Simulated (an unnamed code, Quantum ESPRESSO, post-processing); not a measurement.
# Ballistic transmission: CO in line between two C chains, part 4 of 4

Wanted: the transmission near the Fermi level and the conductance of this junction: CO in line between two C chains.

Quantum ESPRESSO 7.5; plane-wave DFT, PBE, GBRV ultrasoft pseudopotentials; cross-check by the unnamed code with PAW datasets.

So far. Step 2 (Ground state): The run needed 19 iterations to bring the estimated error under 1e-07 Ry; the largest force on any atom, held or free, is 10.10 eV/Å. Step 3 (Transmission with pwcond.x): At no point does T exceed the number of channels. That doesn't clear the run: at some energies its lead has fewer channels than the second code's.

### Step 5. The same in the unnamed code

As a check, the same structure is run in the unnamed code.

Level of this step: plane-wave DFT, PBE, unnamed-code PAW (unnamed code).

File input.yaml:

```yaml
crystal:
  lattice:
    - [7.5, 0.0, 0.0]
    - [0.0, 7.5, 0.0]
    - [0.0, 0.0, 17.6899]
  atoms:
    - { symbol: C, position: [0.5, 0.5, 0.0] }
    - { symbol: C, position: [0.5, 0.5, 0.072357673] }
    - { symbol: C, position: [0.5, 0.5, 0.144715346] }
    - { symbol: C, position: [0.5, 0.5, 0.2170730191] }
    - { symbol: C, position: [0.5, 0.5, 0.2894306921] }
    - { symbol: C, position: [0.5, 0.5, 0.3617883651] }
    - { symbol: C, position: [0.5, 0.5, 0.4341460381] }
    - { symbol: O, position: [0.5, 0.5, 0.4997201793] }
    - { symbol: C, position: [0.5, 0.5, 0.5658539619] }
    - { symbol: C, position: [0.5, 0.5, 0.6382116349] }
    - { symbol: C, position: [0.5, 0.5, 0.7105693079] }
    - { symbol: C, position: [0.5, 0.5, 0.7829269809] }
    - { symbol: C, position: [0.5, 0.5, 0.855284654] }
    - { symbol: C, position: [0.5, 0.5, 0.927642327] }
kpoints:
  mp_grid: { grid: [1, 1, 4] }
hamiltonian:
  xc: pbe
scf:
  occupations: { method: fermi_dirac, width: 0.1 }
  convergence: { dr2_threshold: 1.0e-08 }
output:
  transmission:
    leads: [[0, 1]]
    e_range: [-2.0, 2.0]
    de: 0.05
    kmesh: [1, 1]
    reduced_basis: true
  write_potential: true
  write_density: true
  volumetric_format: npy
  elf: true
```

Command:

```bash
$ dft run input.yaml --threads 2 --pin off --max-ram 4096MiB --backend cpu --events-out ev --progress --plain --runs-dir out
```

Numbers of over 12 decimals in the logs are rounded to 6 here.

The program printed:

```text
Engine: dft, aarch64-unknown-linux-gnu
Pseudopotentials: kind: paw
Pseudopotential: C, paw, valence charge 4, recommended cutoff 420 eV (normal), C.paw
Pseudopotential: O, paw, valence charge 6, recommended cutoff 420 eV (normal), O.paw
Functional definition: PBE
  parameter kappa = 0.804
  parameter beta = 0.066725
  exchange = pbe_x(kappa = kappa, mu = beta*pi^2/3)
  correlation = pbe_c(beta = beta)
Crystal: 14 atoms, lattice volume = 995.057 Å³
Basis set: ecut = 420 eV, 19499 PW (Γ)
Bands: 43, of which v1, the nominal top of the filled ones, is band 29 counted from 1 (28 counted from 0)
Symmetry: 8 space group operations
Space group: P4mm (ITA 99), of the structure as read, at distance tolerance 1.0e-4 Å
k-points: 3 of 4 (time reversal used)
Non-local potential: C, projectors of the file, l = 0: 2, l = 1: 2, l = 2: 1
Non-local potential: O, projectors of the file, l = 0: 2, l = 1: 2, l = 2: 1
PAW form: soft (Blöchl's): semilocal exchange-correlation on the pseudo side does not see the compensation charge
PAW one-centre angular grid: C, 110 points (default); XC on 64 Gauss nodes
PAW one-centre angular grid: O, 110 points (default); XC on 64 Gauss nodes
Initial density: superposition of atomic densities (neutral atoms: chi_scale 0, normalization atom), corrected by the library's trained network
Initial wavefunctions: pseudopotential atomic-orbital guess
Functional: x = pbe(κ = 0.804, μ = 0.219515), c = pbe(β = 0.066725)
SCF iter   1: F=—  HF=-3812.390298 eV  |F-HF|=—  |Δ(HF+E_count)|=         —  Δρ=9.76e-3  dr2=3.54e0  ethr=1.77e-3  ⟨swp⟩=13.3  Hψ=893  notcnv=0  defer=9
preconditioner: auto → LDOS  [metal: Δε(μ)=0.570 eV  Ē_g=12.261 eV  σ=0.100 eV  W_gap=0.50  n_scr=76 (ndim 8)  ℏωp=8.7 eV  f_vac=0.736  D(μ)=5.07/eV (n_scr^D=16)  β→1.0]
SCF iter   2: F=—  HF=-3811.970834 eV  |F-HF|=—  |Δ(HF+E_count)|=   4.19e-1  Δρ=3.79e-3  dr2=6.10e-1  ethr=1.77e-3  ⟨swp⟩=3.0  Hψ=279  notcnv=0  defer=17
SCF iter   3: F=—  HF=-3811.913622 eV  |F-HF|=—  |Δ(HF+E_count)|=   5.72e-2  Δρ=1.57e-3  dr2=5.26e-2  ethr=1.05e-3  ⟨swp⟩=2.7  Hψ=174  notcnv=0  defer=17
SCF iter   4: F=—  HF=-3811.907843 eV  |F-HF|=—  |Δ(HF+E_count)|=   5.78e-3  Δρ=3.73e-4  dr2=1.53e-3  ethr=9.07e-5  ⟨swp⟩=3.0  Hψ=220  notcnv=0  defer=17
SCF iter   5: F=—  HF=-3811.907737 eV  |F-HF|=—  |Δ(HF+E_count)|=   1.06e-4  Δρ=8.01e-5  dr2=1.14e-4  ethr=2.63e-6  ⟨swp⟩=2.0  Hψ=186  notcnv=0  defer=17
SCF iter   6: F=—  HF=-3811.907822 eV  |F-HF|=—  |Δ(HF+E_count)|=   8.53e-5  Δρ=2.06e-5  dr2=7.33e-6  ethr=1.96e-7  ⟨swp⟩=3.0  Hψ=202  notcnv=0  defer=17
SCF iter   7: F=—  HF=-3811.907471 eV  |F-HF|=—  |Δ(HF+E_count)|=   3.52e-4  Δρ=7.13e-6  dr2=1.16e-6  ethr=1.26e-8  ⟨swp⟩=2.3  Hψ=213  notcnv=0  defer=17
SCF iter   8: F=—  HF=-3811.907471 eV  |F-HF|=—  |Δ(HF+E_count)|=   3.25e-7  Δρ=2.67e-6  dr2=1.44e-7  ethr=2.00e-9  ⟨swp⟩=2.3  Hψ=163  notcnv=0  defer=17
SCF iter   9: F=-3811.907471 eV  HF=-3811.907471 eV  |F-HF|=4.95e-10  |Δ(HF+E_count)|=   9.16e-8  Δρ=8.03e-7  dr2=7.54e-9  ethr=1.72e-11  ⟨swp⟩=16.7  Hψ=812  notcnv=0
SCF 1 converged in 9 iterations: F = -3811.907471 eV  dr2 = 7.54e-9
  greatest PAW one-centre occupation: 0.870 electrons in one spin orbital (limit 2), on the O atom at site 7 (counted from 0), in its partial waves of l = 0
transmission: 23 of 138 steps passed
transmission: 46 of 138 steps passed
[...]
transmission: 138 of 138 steps passed
WARN: The output density's exchange-correlation potential varies sharply where the density is thin. Do not read a vacuum level from v_tot or v_xc, or from such a field of the output density. On a cell that repeats whose density bears no net charge and no dipole along the vacuum's axis use v_es (v_loc + v_h of the components); under efield.dipole_correction with no amplitude use v_es + v_field, which holds any externa [...]
SCF converged after 9 iterations
Free energy (F): -3811.907471 eV
Harris-Foulkes:  -3811.907471 eV  (|F-HF|=4.95e-10)
Internal energy: -3811.763242 eV  (E = F + TS)
E sigma→0 (E₀):  -3811.835356 eV
Entropy (-TS):   -0.144230 eV (-10.302 meV/atom)
Fermi energy:    -3.250645 eV
--- Per-component energies (eV) ---
  E_band       = -738.683435
  E_kinetic    = 1337.378650
  E_local      = -7320.061466  (includes V_loc(G=0)·N_el)
  E_nonlocal   = 412.898629
  E_hartree    = 2900.575354
  E_xc         = -678.958274
  E_vxc        = -840.629544  (∫ρ·V_xc dr)
  E_paw        = -1454.115230  (= ΣΔE_a)
  E_vpaw       = -129.426278  (= ΣTr[D̂ρ^β])
  E_aug_tail   = 0.002857  (compensation charges beyond the density's cutoff)
  E_ewald      = 990.516239
  E_smearing   = -0.144230  (= −TS)
  E_closure    = -0.000000  (closes the sum)
  Σ components = -3811.907471   (vs F -3811.907471, Δ=0.00e0)
--- Band table (eV) ---
  k-point 0: bands = [... 25 lower, -5.5692, -5.1712, -5.1712, -2.6979, -2.6979, -2.1869, -2.1869, -0.2939, ... 10 higher]
  k-point 1: bands = [... 25 lower, -5.9756, -4.7125, -4.7125, -3.2508, -3.2508, -1.6024, -1.6024, -0.2929, ... 10 higher]
  k-point 2: bands = [... 25 lower, -6.3483, -4.2194, -4.2194, -3.7890, -3.7890, -1.0246, -1.0246, -0.3890, ... 10 higher]
--- Transmission ---
  basis      : 497 plane waves across, 23 finite elements along
  points     : 1, standing for a mesh of 1 x 1
  energies   : 81 from -2.000000 to 2.000000 eV about the Fermi level, 0.050000 eV apart; the leads are filled to 0.000000 eV, and channels, transmission and decay are at 0.000000 eV
  crystal 0  : C1, at the sites [0, 1], period 1.2800 Å, over 16.64 Å; its Hamiltonian steps by up to 29.1 meV: too much for a lead, lay more layers or, if its atoms are ordered, name the step of that order
    offset         : up to 0.0000 Å between an atom of the period and one for which it stands
    channels       : 2.000000e0 a spin
    conductance    : none, the energies end too early or step too widely for 300 K: set another output.transmission.e_range or a lower de, or, where they end at an eighth of basis.ecutwfc, a higher one
  junction   : crystal 0 to crystal 0, 0.11 to 16.52 Å
    transmission   : 1.597188e0 a spin
    error estimate : 7.255703e-5 a spin from the reduction of the transverse basis, at the most 7.256067e-5 at 0.050000 eV
    conductance    : none, the energies end too early or step too widely for 300 K: set another output.transmission.e_range or a lower de, or, where they end at an eighth of basis.ecutwfc, a higher one
```

It took 39 s on 2 threads of Arm Neoverse N1, shared host; peak memory 0.81 GiB; 76 s of CPU time.

Read from the output:

```
free energy                                  : -3811.9075 eV
energy at zero smearing                      : -3811.8354 eV
smearing term TS                             : 0.1442 eV
Fermi energy                                 : -3.251 eV
symmetry operations                          : 8
transmission at the Fermi level, one spin    : 1.597
step of the lead's Hamiltonian over a period : 29.1 meV
```

Per spin. Table of transmission by energy, zero at the Fermi level:

energy (eV), transmission and a bar from the least value:
```
    -2.00       1.56 #################
    -1.90       1.56 ###################
    -1.80       1.57 ####################
    -1.70       1.57 ######################
    -1.55       1.58 ########################
    -1.45       1.58 #########################
    -1.35       1.59 ##########################
    -1.25       1.59 ###########################
    -1.15       1.60 ############################
    -1.05       1.60 ############################
    -0.90       1.60 #############################
    -0.80       1.60 ##############################
    -0.70       1.60 ##############################
    -0.60       1.60 ##############################
    -0.55       1.60 ##############################
    -0.50       1.60 ##############################
    -0.40       1.60 ##############################
    -0.25       1.60 #############################
    -0.15       1.60 #############################
    -0.05       1.60 ############################
     0.00       1.60 ############################
     0.05       1.60 ############################
     0.15       1.59 ###########################
     0.25       1.59 ##########################
     0.40       1.58 #########################
     0.50       1.58 #######################
     0.60       1.57 ######################
     0.70       1.57 #####################
     0.80       1.56 ####################
     0.90       1.56 ##################
     1.05       1.55 ################
     1.15       1.54 ##############
     1.25       1.54 #############
     1.35       1.53 ###########
     1.45       1.53 ##########
     1.55       1.52 ########
     1.70       1.51 #####
     1.80       1.50 ####
     1.90       1.50 ##
     2.00       1.49
```

Per spin. The open channels stays at 2 for energy from -2 to 2 eV.

ELF in the ca plane at fractional y = 0.500, with atoms of C and O within 0.2 Å of it. It is the smooth field of the valence electrons, not physical close to the nuclei.

Ten even steps from '0' (0.00) to '9' (0.86), each cell a mean:
```
00000000000000000000000000000000000000000000
00000000000000000000000000000000000000000000
00000000000000000000000000000000000000000000
00000000000000000000000000000000000000000000
11111111111111111221000002211111111111111111
44444444344443334553111124544334444444444444
77777777777777777886455458877777777777777777
69869968968977987996788867986986896897797798
19718816925933952861764832851871781692493295
39838837946955964973787845964983893794695496
78878878878987887997678668987887887887898798
56656655556665556675223246765555665555665565
22222222222222222332000013332222222222222222
00000000000000000110000001100000000000000000
00000000000000000000000000000000000000000000
00000000000000000000000000000000000000000000
00000000000000000000000000000000000000000000
00000000000000000000000000000000000000000000
```
Columns run along c (17.7 Å), rows up along a (7.5 Å). Atoms in or near the plane, at fractional coordinates: C at (0.00, 0.50), C at (0.07, 0.50), C at (0.14, 0.50), C at (0.22, 0.50), C at (0.29, 0.50), C at (0.36, 0.50), C at (0.43, 0.50), O at (0.50, 0.50), C at (0.57, 0.50), C at (0.64, 0.50), C at (0.71, 0.50), C at (0.78, 0.50), C at (0.86, 0.50), C at (0.93, 0.50).

Electrostatic potential energy in the ca plane at fractional y = 0.500, with atoms of C and O within 0.2 Å of it. With pseudopotentials it is smooth inside the atoms' cores, unlike the true potential.

Ten even steps from '0' (-69 eV) to '9' (2 eV), each cell a mean:
```
99999999999999999999999999999999999999999999
99999999999999999999999999999999999999999999
99999999999999999999999999999999999999999999
99999999999999999999999999999999999999999999
99999999999999999999999999999999999999999999
99999999999999999999999999999999999999999999
99999999999999999998899989999999999999999999
47646746745755754764654654764764674674575575
03102201301400300310110200310320230130040041
15314413512511521531322311531431441351252152
78878878878877887887877877887887887887887788
99999999999999999999999999999999999999999999
99999999999999999999999999999999999999999999
99999999999999999999999999999999999999999999
99999999999999999999999999999999999999999999
99999999999999999999999999999999999999999999
99999999999999999999999999999999999999999999
99999999999999999999999999999999999999999999
```
Columns run along c (17.7 Å; values clipped at the 3rd and 97th percentile), rows up along a (7.5 Å). Atoms in or near the plane, at fractional coordinates: C at (0.00, 0.50), C at (0.07, 0.50), C at (0.14, 0.50), C at (0.22, 0.50), C at (0.29, 0.50), C at (0.36, 0.50), C at (0.43, 0.50), O at (0.50, 0.50), C at (0.57, 0.50), C at (0.64, 0.50), C at (0.71, 0.50), C at (0.78, 0.50), C at (0.86, 0.50), C at (0.93, 0.50).

The unnamed code finds T = 1.60 against pwcond's 1.73.

### Step 6. All levels side by side

All levels:

```csv
step,T at the Fermi level (per spin),conductance (G0),r.m.s. T(E) from the first,CPU time of the step (s),peak memory (GiB)
unnamed code,1.597,-,0,76.05,0.807
pwcond,1.727,1.727,0.2513,-,-
"pwcond, changed setting",1.726,1.726,0.2513,-,-
```

Per spin. Transmission against energy, zero at the Fermi level:

```csv
energy (eV),unnamed code,pwcond,"pwcond, changed setting"
-2.00,1.56,1.55,1.55
-1.90,1.56,1.56,1.56
-1.80,1.57,1.56,1.56
-1.70,1.57,1.57,1.57
-1.60,1.58,1.57,1.58
-1.50,1.58,1.58,1.58
-1.40,1.59,1.58,1.58
-1.20,1.59,1.59,1.59
-1.10,1.60,1.60,1.60
-1.00,1.60,1.60,1.60
-0.90,1.60,1.60,1.60
-0.80,1.60,1.61,1.61
-0.70,1.60,1.61,1.61
-0.60,1.60,1.61,1.61
-0.50,1.60,1.62,1.62
-0.40,1.60,1.62,1.62
-0.30,1.60,1.63,1.63
-0.20,1.60,1.64,1.64
-0.10,1.60,1.66,1.66
0.00,1.60,1.73,1.73
0.10,1.59,0,0
0.20,1.59,1.46,1.46
0.30,1.59,1.53,1.53
0.40,1.58,1.55,1.55
0.50,1.58,1.56,1.56
0.60,1.57,1.56,1.56
0.70,1.57,1.57,1.57
0.80,1.56,1.56,1.57
0.90,1.56,1.56,1.56
1.00,1.55,1.56,1.56
1.10,1.55,1.56,1.56
1.20,1.54,1.55,1.55
1.40,1.53,1.54,1.55
1.50,1.52,1.54,1.54
1.60,1.52,1.53,1.53
1.70,1.51,1.53,1.53
1.80,1.50,1.52,1.52
1.90,1.50,1.51,1.51
2.00,1.49,1.51,1.51
```

### Step 7. Outcome

```json
{"conductance by pwcond, in doubt": "1.73 G₀", "conductance by the unnamed code": "1.60 G₀"}
```

What this shows: pwcond (PBE, GBRV ultrasoft) gives 1.73 G₀ and the unnamed code (PAW) 1.60 G₀ a cell at the Fermi level; the pwcond value is in doubt, since its lead loses channels near the Fermi level. No independent third code was run. The unnamed code for its part finds a step of 29 meV across the lead's period inside the junction cell, more than a lead should have. The geometry is as built, not relaxed, and the leads are short.

[Logs are printed without paths, hosts, clocks, repeated set-up lines and the standing remarks that a program may print on its own settings, such as how far it seeks lower states.]

[Hosts, paths, dates, database ids (printed as entryN), source tags and the programs' standing remarks are cut or masked in the printed files.]

[Maps of the electrostatic potential energy from the unnamed code leave out the sawtooth potential of an applied field or a dipole correction, so their vacuum need not be flat; planar profiles and work functions include it.]
